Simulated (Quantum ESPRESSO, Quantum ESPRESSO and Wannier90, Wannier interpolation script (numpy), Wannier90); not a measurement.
**1T TiI2 monolayer: anomalous Hall and Nernst conductivities from Wannier functions**

How large a transverse current does the Berry curvature of 1T TiI2 monolayer drive, and how does it follow the filling?

Program: Quantum ESPRESSO and Wannier90. Level of theory: PBE, plane waves, spinors with spin–orbit coupling; Wannier interpolation. Results are calculated unless marked as measured.

This is a report of a sequence of runs, with most program output left out.

## (1) Set-up

The cell holds 3 atoms: 1 Ti and 2 I. Cell: a = 4.102 Å, b = 4.102 Å, c = 16.450 Å, α = 90.0°, β = 90.0°, γ = 120.0°. own sheet built from covalent radii, 13 A of vacuum; start for a relaxation. Vacuum lies along c.

 

## (2) Coarse relaxation

The built sheet is only a guess, so atoms and in-plane cell are relaxed first, cheaply: no spin–orbit coupling and a coarse mesh. The height of the cell is held.

Input file relax.in:

```
&control
  calculation = 'vc-relax', prefix = 'w', outdir = './tmp', pseudo_dir = './pseudo', forc_conv_thr = 2e-03, etot_conv_thr = 1e-5, nstep = 45
/
&system
  ibrav = 0, nat = 3, ntyp = 2
  ecutwfc = 76
  occupations = 'smearing', smearing = 'fd', degauss = 0.003675
  nspin = 2
  starting_magnetization(1) = 0.125
/
&electrons
  conv_thr = 1e-09, mixing_beta = 0.4, electron_maxstep = 100
/
&ions
/
&cell
  cell_dofree = '2Dxy', press_conv_thr = 2.0
/
CELL_PARAMETERS angstrom
 4.1022800000 0.0000000000 0.0000000000
 -2.0511400000 3.5526790000 0.0000000000
 0.0000000000 0.0000000000 16.4500000000
ATOMIC_SPECIES
 Ti 1.0 Ti.upf
 I 1.0 I.upf
ATOMIC_POSITIONS crystal
 Ti 0.0000000000 0.0000000000 0.5000000000
 I 0.3333333300 0.6666666700 0.6048787300
 I 0.6666666700 0.3333333300 0.3951212700
K_POINTS automatic
 5 5 1 0 0 0
```

The run is started by

```
OMP_NUM_THREADS=1 mpirun -n 4 pw.x -nk 4 -in relax.in > relax.out
```

Elapsed: 3.6 min, on 4 MPI ranks of Arm Neoverse V1, shared host; 15 min of CPU time.

Over 7 geometries the lattice constant goes from 4.102 to 4.076 Å and the thickness between the outer atoms from 3.45 to 3.38 Å; the total force ends at 0.015 eV/Å.

## (3) Relaxation

A finer mesh and a tighter force limit finish the relaxation; a new start also renews the basis for the changed cell.

Input file relax.in:

```
&control
  calculation = 'vc-relax', prefix = 'w', outdir = './tmp', pseudo_dir = './pseudo', forc_conv_thr = 4e-04, etot_conv_thr = 1e-5, nstep = 45
/
&system
  ibrav = 0, nat = 3, ntyp = 2
  ecutwfc = 76
  occupations = 'smearing', smearing = 'fd', degauss = 0.003675
  nspin = 2
  starting_magnetization(1) = 0.125
/
&electrons
  conv_thr = 1e-09, mixing_beta = 0.4, electron_maxstep = 100
/
&ions
/
&cell
  cell_dofree = '2Dxy', press_conv_thr = 0.5
/
CELL_PARAMETERS angstrom
 4.0757327957 0.0000000000 0.0000000000
 -2.0378663978 3.5296881401 0.0000000000
 0.0000000000 0.0000000000 16.4500000000
ATOMIC_SPECIES
 Ti 1.0 Ti.upf
 I 1.0 I.upf
ATOMIC_POSITIONS crystal
 Ti 0.0000000000 -0.0000000000 0.5000000000
 I 0.3333333333 0.6666666667 0.6028219596
 I 0.6666666667 0.3333333333 0.3971780404
K_POINTS automatic
 6 6 1 0 0 0
```

Elapsed: 91 s, on 4 MPI ranks.

Over 1 geometries the lattice constant goes from 4.076 to 4.076 Å and the thickness between the outer atoms from 3.38 to 3.38 Å; the total force ends at 0.0048 eV/Å.

## (4) The state with spin–orbit coupling

Without spin–orbit coupling the anomalous Hall conductivity of a collinear magnet vanishes, so the run uses two-component states. It also sets the energy scale for the windows of the Wannier step. With the coupling on, the direction of the moments lowers the symmetry and decides which components may be finite.

Starting order: parallel moments, majority spin along (0.00, 0.00, 1.00).

Input file scf.in:

```
&control
  calculation = 'scf', prefix = 'w', outdir = './tmp', pseudo_dir = './pseudo'
/
&system
  ibrav = 0, nat = 3, ntyp = 2
  ecutwfc = 71
  occupations = 'smearing', smearing = 'fd', degauss = 0.003675
  nbnd = 39
  noncolin = .true., lspinorb = .true.
  starting_magnetization(1) = 0.125, angle1(1) = 0.0000, angle2(1) = 0.0000
/
&electrons
  conv_thr = 1e-09, mixing_beta = 0.4, mixing_mode = 'plain', electron_maxstep = 100
/
CELL_PARAMETERS angstrom
 4.07573280 0.00000000 0.00000000
 -2.03786640 3.52968814 0.00000000
 0.00000000 0.00000000 16.45000000
ATOMIC_SPECIES
 Ti 1.0 Ti.upf
 I 1.0 I.upf
ATOMIC_POSITIONS crystal
 Ti 0.00000000 0.00000000 0.50000000
 I 0.33333333 0.66666667 0.60282196
 I 0.66666667 0.33333333 0.39717804
K_POINTS automatic
 6 6 1 0 0 0
```

The run is started by

```
OMP_NUM_THREADS=1 mpirun -n 4 pw.x -nk 4 -in scf.in > scf.out
```

Elapsed: 94 s, on 4 MPI ranks.

This step gave:

```
Fermi energy           : 0.7496 eV
magnetization          : 0, 0, 2 μB
absolute magnetization : 2.12 μB
```

Spin moment in the sphere by atom:

| atom | x (μB) | y (μB) | z (μB) | size |
| --- | --- | --- | --- | --- |
| Ti1 | 0.00 | 0.00 | 1.61 | 1.61 |
| I2 | 0.00 | 0.00 | -0.01 | 0.01 |
| I3 | 0.00 | 0.00 | -0.01 | 0.01 |

The run ends ferromagnetic, in the typed pattern.

## (5) Reference path

A path that lies mostly off the mesh serves as the test of the interpolation.

Input file bands.in:

```
&control
  calculation = 'bands', prefix = 'w', outdir = './tmp', pseudo_dir = './pseudo', verbosity = 'low'
/
&system
  ibrav = 0, nat = 3, ntyp = 2
  ecutwfc = 71
  occupations = 'smearing', smearing = 'fd', degauss = 0.003675
  nbnd = 39
  noncolin = .true., lspinorb = .true.
  starting_magnetization(1) = 0.125, angle1(1) = 0.0000, angle2(1) = 0.0000
/
&electrons
  conv_thr = 1e-09, mixing_beta = 0.4, mixing_mode = 'plain', electron_maxstep = 100, diago_full_acc = .true.
/
CELL_PARAMETERS angstrom
 4.07573280 0.00000000 0.00000000
 -2.03786640 3.52968814 0.00000000
 0.00000000 0.00000000 16.45000000
ATOMIC_SPECIES
 Ti 1.0 Ti.upf
 I 1.0 I.upf
ATOMIC_POSITIONS crystal
 Ti 0.00000000 0.00000000 0.50000000
 I 0.33333333 0.66666667 0.60282196
 I 0.66666667 0.33333333 0.39717804
K_POINTS crystal_b
4
 0.00000000 0.00000000 0.00000000 10
 0.50000000 -0.00000000 0.00000000 10
 0.33333333 0.33333333 0.00000000 10
 0.00000000 0.00000000 0.00000000 10
```

The run is started by

```
OMP_NUM_THREADS=1 mpirun -n 4 pw.x -nk 4 -in bands.in > bands.out
```

Elapsed: 4.2 min, on 4 MPI ranks.

## (6) Non-self-consistent run

This interface needs every point of a uniform mesh, without symmetry, and many empty states for the outer window.

Input file nscf.in:

```
&control
  calculation = 'nscf', prefix = 'w', outdir = './tmp', pseudo_dir = './pseudo', verbosity = 'low'
/
&system
  ibrav = 0, nat = 3, ntyp = 2
  ecutwfc = 71
  occupations = 'smearing', smearing = 'fd', degauss = 0.003675
  nbnd = 102
  noncolin = .true., lspinorb = .true.
  starting_magnetization(1) = 0.125, angle1(1) = 0.0000, angle2(1) = 0.0000
  nosym = .true., noinv = .true.
/
&electrons
  conv_thr = 1e-09, mixing_beta = 0.4, mixing_mode = 'plain', electron_maxstep = 100, diago_full_acc = .true.
/
CELL_PARAMETERS angstrom
 4.07573280 0.00000000 0.00000000
 -2.03786640 3.52968814 0.00000000
 0.00000000 0.00000000 16.45000000
ATOMIC_SPECIES
 Ti 1.0 Ti.upf
 I 1.0 I.upf
ATOMIC_POSITIONS crystal
 Ti 0.00000000 0.00000000 0.50000000
 I 0.33333333 0.66666667 0.60282196
 I 0.66666667 0.33333333 0.39717804
K_POINTS crystal
16
 0.0000000000 0.0000000000 0.0000000000 0.06250000
 0.0000000000 0.2500000000 0.0000000000 0.06250000
 0.0000000000 0.5000000000 0.0000000000 0.06250000
 ... (the rest of the uniform mesh)
```

The run is started by

```
OMP_NUM_THREADS=1 mpirun -n 4 pw.x -nk 4 -in nscf.in > nscf.out
```

Run time: 7.9 min. Hardware: 4 MPI ranks.

## (7) The interface to Wannier90

Overlaps between neighbouring points give spreads and the position operator; the spin matrices serve the spin current.

Input file pw2wan.in:

```
&inputpp
  outdir = './tmp', prefix = 'w', seedname = 'w'
  write_mmn = .true., write_amn = .true., write_spn = .true., spn_formatted = .true.
/
```

The run is started by

```
OMP_NUM_THREADS=1 mpirun -n 4 pw2wannier90.x -in pw2wan.in > pw2wannier90.out
```

Elapsed: 53 s, on 4 MPI ranks; 3.5 min of CPU time.

## (8) Wannier90

The subspace is chosen for smoothness across the zone with the frozen states kept; with no localisation steps the functions are the projections of the trial orbitals on that subspace.

Input file w.win:

```
num_wann = 28
num_bands = 94
exclude_bands = 1-8
dis_win_max = 16.27
dis_froz_max = 3.17
dis_num_iter = 100
dis_conv_tol = 1e-7
dis_mix_ratio = 0.8
num_iter = 0
conv_tol = 1e-6
conv_window = 4
num_print_cycles = 50
guiding_centres = true
spinors = true
spn_formatted = true
write_u_matrices = true
begin projections
f=0.000000,0.000000,0.500000:s;d
f=0.333333,0.666667,0.602822:s;p
f=0.666667,0.333333,0.397178:s;p
end projections
begin unit_cell_cart
ang
 4.07573280 0.00000000 0.00000000
 -2.03786640 3.52968814 0.00000000
 0.00000000 0.00000000 16.45000000
end unit_cell_cart
begin atoms_frac
Ti 0.00000000 0.00000000 0.50000000
I 0.33333333 0.66666667 0.60282196
I 0.66666667 0.33333333 0.39717804
end atoms_frac
mp_grid = 4 4 1
begin kpoints
 0.0000000000 0.0000000000 0.0000000000
 0.0000000000 0.2500000000 0.0000000000
 0.0000000000 0.5000000000 0.0000000000
 ... (the rest of the uniform mesh)
end kpoints
```

The run is started by

```
OMP_NUM_THREADS=1 mpirun -n 4 wannier90.x w > wannier90.out
```

Read from the output:

```
gauge-invariant spread : 39.63 Å²
diagonal spread        : 0.03523 Å²
off-diagonal spread    : 11.89 Å²
total spread           : 51.55 Å²
```

## (9) Check of the interpolation

Before any sum the model is held against the path.

Input file w.win:

```
(the same file with)
geninterp = true
```

The run is started by

```
OMP_NUM_THREADS=1 postw90.x w > geninterp.out
```

Wannier model against the run's bands. The electronic bands at the labelled points (eV, zero at the Fermi level; # counts the bands kept):

| point | #11 | #12 | #13 | #14 | #15 | #16 | #17 | #18 |
| --- | --- | --- | --- | --- | --- | --- | --- | --- |
| Γ | -2.01 | -2.00 | -0.58 | -0.58 | -0.38 | 1.16 | 1.19 | 1.20 |
| halfway | -2.80 | -2.73 | -0.77 | -0.14 | 0.05 | 0.81 | 1.08 | 1.31 |
| M | -3.31 | -3.26 | -0.99 | 0.06 | 0.18 | 0.48 | 1.41 | 1.69 |
| halfway | -3.57 | -3.50 | -0.56 | 0.03 | 0.09 | 0.96 | 1.22 | 1.61 |
| K | -3.69 | -3.58 | -0.20 | -0.08 | -0.02 | 1.33 | 1.37 | 1.49 |
| halfway | -2.97 | -2.94 | -0.47 | -0.32 | 0.13 | 1.10 | 1.22 | 1.25 |
| Γ | -2.01 | -2.00 | -0.58 | -0.58 | -0.38 | 1.16 | 1.19 | 1.20 |

The same for DFT:

| point | #11 | #12 | #13 | #14 | #15 | #16 | #17 | #18 |
| --- | --- | --- | --- | --- | --- | --- | --- | --- |
| Γ | -2.01 | -2.00 | -0.58 | -0.58 | -0.38 | 1.16 | 1.19 | 1.20 |
| M | -3.31 | -3.26 | -0.99 | 0.06 | 0.18 | 0.48 | 1.41 | 1.69 |
| K | -3.67 | -3.59 | -0.20 | -0.07 | -0.01 | 1.30 | 1.33 | 1.46 |
| Γ | -2.01 | -2.00 | -0.58 | -0.58 | -0.38 | 1.16 | 1.19 | 1.20 |

Numbers from this step:

* miss along the path near the Fermi energy, r.m.s.: 0.0142 eV
* miss along the path near the Fermi energy, largest: 0.0715 eV

## (10) Hall conductivity by postw90

postw90 sums the same curvature point by point at zero temperature, here on a coarse mesh as a check of size and sign.

Input file w.win:

```
(the same file with)
berry = true
berry_task = ahc
berry_kmesh = 44 44 1
fermi_energy_min = -0.2504
fermi_energy_max = 1.7496
fermi_energy_step = 0.1
```

The run is started by

```
OMP_NUM_THREADS=1 mpirun -n 4 postw90.x w > ahc.out
```

T = 0 K, mesh [44, 44, 1]. Table of anomalous Hall conductivity, xy by shift of the Fermi energy, zero at the Fermi energy typed for the model:

| shift of the Fermi energy (eV) | anomalous Hall conductivity, xy (e²/h) |
| --- | --- |
| -1.000 | 0 |
| -0.900 | 0.005 |
| -0.800 | 0.011 |
| -0.700 | 0.017 |
| -0.600 | 0.02 |
| -0.500 | -0.623 |
| -0.400 | 0.252 |
| -0.300 | 0.184 |
| -0.200 | -0.111 |
| -0.100 | -0.069 |
| 0.000 | 1.09 |
| 0.100 | 0.443 |
| 0.200 | 0 |
| 0.300 | 0 |
| 0.400 | 0 |
| 0.500 | 0 |
| 0.600 | -0.002 |
| 0.700 | -0.003 |
| 0.800 | -0.004 |
| 0.900 | -0.006 |
| 1.000 | 0.017 |

The scan is centred on the Fermi energy typed for the model. At zero temperature and on this coarse mesh it is a rough check: at zero shift it gives 1.094 against 1.134 from the script's dense sum.

## (11) Sums over the zone

The Berry curvature peaks sharply where spin–orbit coupling splits states near the Fermi energy, so the sum is repeated on finer meshes, and a temperature smooths the occupation step.

A script takes Wannier90's subspace and gauge as they are, with no iterations of its own, and reads the exact spin matrices. Pairs of states closer than 0.02 eV are damped in the spin and orbital sums (the key broadening serves the optics alone). Meshes are rounded to multiples of the Wannier mesh, and the results are averaged over the point group, which imposes its zeros and equalities. The cell holds 16.4 Å along the normal, vacuum included. Logs give S/cm of that cell; tables and results give the sheet's conductance, and components with a current or field along the normal have no meaning. The axis is that of the majority spin, which the programs print as a positive magnetization.

Input file berry.in:

```
seed = w
model = wannier90
reduce_mesh = true
fermi_energy = 0.74956
temperature = 100
threads = 4
electrons = 18
moments = -0.000 -0.000 1.608  -0.000 0.000 -0.013  -0.000 0.000 -0.013
meshes = 48 48 1  100 100 1  148 148 1
outer_window = -13.95 16.27
frozen_window = -13.95 3.17
broadening = 0.1
plane = -0.5 -0.5 -0.0  1 0 0  0 1 0
plane_points = 61
node_window = 0.2
node_mesh = 14
filled_bands = 18
```

The run is started by

```
python berry.py berry.in
```

Elapsed: 6.8 s, on 4 threads; peak memory 0.14 GiB; 15 s of CPU time.

The model follows the run's bands within 1.5 eV of the Fermi energy to 14 meV r.m.s. and 72 meV at worst, inside the 50 and 400 meV that were set as limits.

On the meshes from coarse to fine the Hall conductance at 100 K reads 1.137, 1.144 and 1.134 e²/h. The last step changes it by under 1 %, so at the Fermi energy the sum has settled for this model.

On the meshes from coarse to fine the spin Hall component z:xy at 100 K reads -0.513, -0.515 and -0.512 (hbar/e) e²/h. The last step changes it by under 1 %, so at the Fermi energy the sum has settled for this model.

The hybrid Wannier centre by k along the second vector; 7 of 18 lines; values in fraction of the first vector:

| k along the second vector | 1 | 2 | 3 | 4 | 5 | 6 | 7 |
| --- | --- | --- | --- | --- | --- | --- | --- |
| 0.000 | 0 | 0.282 | 0.298 | 0.3 | 0.307 | 0.332 | 0.333 |
| 0.033 | 0.044 | 0.283 | 0.298 | 0.302 | 0.307 | 0.332 | 0.334 |
| 0.083 | 0.109 | 0.282 | 0.298 | 0.306 | 0.31 | 0.332 | 0.334 |
| 0.117 | 0.147 | 0.283 | 0.298 | 0.306 | 0.317 | 0.332 | 0.336 |
| 0.167 | 0.192 | 0.287 | 0.299 | 0.307 | 0.327 | 0.333 | 0.343 |
| 0.200 | 0.222 | 0.29 | 0.3 | 0.308 | 0.33 | 0.333 | 0.361 |
| 0.233 | 0.247 | 0.292 | 0.3 | 0.309 | 0.332 | 0.333 | 0.385 |
| 0.283 | 0.264 | 0.293 | 0.301 | 0.31 | 0.333 | 0.334 | 0.39 |
| 0.317 | 0.269 | 0.292 | 0.302 | 0.311 | 0.333 | 0.334 | 0.39 |
| 0.367 | 0.278 | 0.291 | 0.303 | 0.312 | 0.333 | 0.334 | 0.39 |
| 0.400 | 0.285 | 0.292 | 0.304 | 0.312 | 0.333 | 0.335 | 0.39 |
| 0.433 | 0.289 | 0.292 | 0.306 | 0.312 | 0.333 | 0.335 | 0.39 |
| 0.483 | 0.29 | 0.294 | 0.308 | 0.311 | 0.333 | 0.335 | 0.39 |
| 0.517 | 0.001 | 0.012 | 0.29 | 0.295 | 0.308 | 0.311 | 0.333 |
| 0.567 | 0.015 | 0.066 | 0.289 | 0.296 | 0.308 | 0.31 | 0.333 |
| 0.600 | 0.068 | 0.168 | 0.291 | 0.301 | 0.307 | 0.31 | 0.333 |
| 0.633 | 0.156 | 0.274 | 0.302 | 0.306 | 0.31 | 0.334 | 0.335 |
| 0.683 | 0.089 | 0.281 | 0.299 | 0.304 | 0.31 | 0.334 | 0.334 |
| 0.717 | 0.063 | 0.281 | 0.299 | 0.303 | 0.309 | 0.333 | 0.334 |
| 0.767 | 0.07 | 0.28 | 0.301 | 0.304 | 0.308 | 0.333 | 0.333 |
| 0.800 | 0.088 | 0.28 | 0.301 | 0.305 | 0.31 | 0.333 | 0.334 |
| 0.833 | 0.094 | 0.279 | 0.3 | 0.305 | 0.31 | 0.333 | 0.334 |
| 0.883 | 0.083 | 0.278 | 0.299 | 0.304 | 0.308 | 0.332 | 0.334 |
| 0.917 | 0.065 | 0.279 | 0.299 | 0.303 | 0.307 | 0.332 | 0.333 |
| 0.967 | 0.028 | 0.281 | 0.298 | 0.301 | 0.307 | 0.332 | 0.333 |
| 1.000 | 0 | 0.282 | 0.298 | 0.3 | 0.307 | 0.332 | 0.333 |

The lowest 18 bands of the model come within 41 meV of the next, too close against the model's miss for its index to be trusted.

T = 100 K, mesh [148, 148, 1]. Anomalous Hall conductivity, xy against shift of the Fermi energy, zero at the neutral filling:

shift of the Fermi energy (eV), anomalous Hall conductivity, xy (e²/h) and a bar from the least value:
```
    -1.50       0.00 #####################
    -1.40       0.00 #####################
    -1.30       0.00 #####################
    -1.20       0.00 #####################
    -1.10       0.00 #####################
    -1.00       0.00 #####################
    -0.90       0.01 #####################
    -0.80       0.01 #####################
    -0.65       0.02 #####################
    -0.55      -0.49 #################
    -0.45       0.13 ######################
    -0.35       0.26 #######################
    -0.25       0.05 #####################
    -0.15      -0.11 ####################
    -0.05       0.28 #######################
     0.00       1.13 ##############################
     0.05       0.99 #############################
     0.15       0.11 ######################
     0.25       0.00 #####################
     0.35       0.00 #####################
     0.45       0.00 #####################
     0.55       0.00 #####################
     0.65       0.00 #####################
     0.80       0.00 #####################
     0.90       0.00 #####################
     1.00       0.07 #####################
     1.10      -0.82 ##############
     1.20      -2.50 
     1.30      -1.23 ##########
     1.40      -1.31 ##########
     1.50      -0.17 ###################
```

T = 100 K, mesh [148, 148, 1]. The spin Hall conductivity, z:xy by shift of the Fermi energy, zero at the neutral filling:

| shift of the Fermi energy (eV) | spin Hall conductivity, z:xy ((hbar/e) e²/h) |
| --- | --- |
| -1.50 | 0.007 |
| -1.40 | 0.007 |
| -1.30 | 0.007 |
| -1.20 | 0.007 |
| -1.10 | 0.007 |
| -1.00 | 0.007 |
| -0.90 | 0.004 |
| -0.80 | 0 |
| -0.65 | -0.005 |
| -0.55 | 0.112 |
| -0.45 | -0.06 |
| -0.35 | -0.124 |
| -0.25 | -0.024 |
| -0.15 | 0.059 |
| -0.05 | -0.138 |
| 0.00 | -0.512 |
| 0.05 | -0.456 |
| 0.15 | -0.051 |
| 0.25 | 0.001 |
| 0.35 | 0.001 |
| 0.45 | 0.001 |
| 0.55 | 0 |
| 0.65 | -0.001 |
| 0.80 | -0.003 |
| 0.90 | -0.003 |
| 1.00 | 0.035 |
| 1.10 | 0.13 |
| 1.20 | 0.167 |
| 1.30 | 0.02 |
| 1.40 | -0.06 |
| 1.50 | -0.028 |

Sign(Ω) log10(1 + |Ω|/Å²), Ω along z of the filled states over k along [1.0, 0.0, 0.0] and k along [0.0, 1.0, 0.0].

Ten even steps from '0' (-1.84) to '9' (0.30), each cell a mean:
```
888866677666888888865666558888
888877777777788888885355537888
888877777777778888876015421577
567788888888888877654326882345
677789998888899987776655685556
677788999888899998877766421466
677788898899988998887776531246
677788888988888988888777648865
767788889988888889888887768887
887788888988777788988888778888
888889999988777778898999888888
888888999898877777889999988888
888877888889887777889888887788
788867788888988888889988887767
568846777888889888889888887776
642135677788899889998898887776
664124667778899998888999887776
655586556677789998888899987776
543288623456778888888888887765
775124510678888877777777778888
888735553588888887777777778888
888855666568888888666776668888
```
Columns: k along [1.0, 0.0, 0.0] from -0.5 to 0.5; rows upwards: k along [0.0, 1.0, 0.0] from -0.5 to 0.5.

## (12) Size in conductance quanta

The log gives 267.1 S/cm for a cell 16.45 Å high. A sheet's conductance is that value times the height: 267.1 S/cm × 16.45×10⁻⁸ cm = 4.393×10⁻⁵ S. One quantum is e²/h = 3.874×10⁻⁵ S, so the sheet carries 1.134 e²/h, whatever the vacuum.

## (13) Summary of results

```json
{
 "state": "ferromagnetic",
 "anomalous Hall conductivity at 100 K, σ_xy": "1.134 e²/h",
 "anomalous Nernst conductivity at 100 K": "-1.2 nA/K, in doubt",
 "spin Hall conductivity z:xy (spin:current,field) at 100 K": "-0.512 (hbar/e) e²/h",
 "Wannier functions": "28, miss along the path 14 meV r.m.s. near the Fermi energy"
}
```

What this shows: At 100 K the intrinsic Hall conductivity of the sheet is 1.13 e²/h. The spin Hall conductivity z:xy is -0.512 (hbar/e) e²/h. In doubt: the Nernst value (not checked against a second model). A shift of the Fermi energy by ±0.1 eV moves the largest component between -0.023 and 1.13 e²/h, so doping, disorder or another functional can change it much. The curvature on the map reaches about 197 Å². In the results only the spin Hall component with the spin along the moments is given; where spin–orbit splittings are small, it also hangs on the damping of close pairs (0.02 eV here). Only the intrinsic part is computed; wherever there are carriers, scattering adds side-jump and skew parts of either sign. The typed magnetic state was kept; it was not shown to be the lowest, and a real sample may order otherwise. Without a Hubbard U, semilocal functionals describe the d shells of such compounds poorly.

[Logs and program files are shortened in this print: banners, set-up blocks, solver, clock and traceback lines can be left out without a mark of their own.]

[Logs are printed without paths, hosts, clocks, repeated set-up lines and the standing remarks that a program may print on its own settings, such as how far it seeks lower states.]

[Hosts, paths, dates, database ids (printed as entryN), source tags and the programs' standing remarks are cut or masked in the printed files.]

[Where a cell is said to come from a database of computed structures, the database is the Materials Project.]

[Lattice constants of own cells that a recipe calls measured were typed without a cited source.]

[This study's Quantum ESPRESSO runs used version 7.5.]
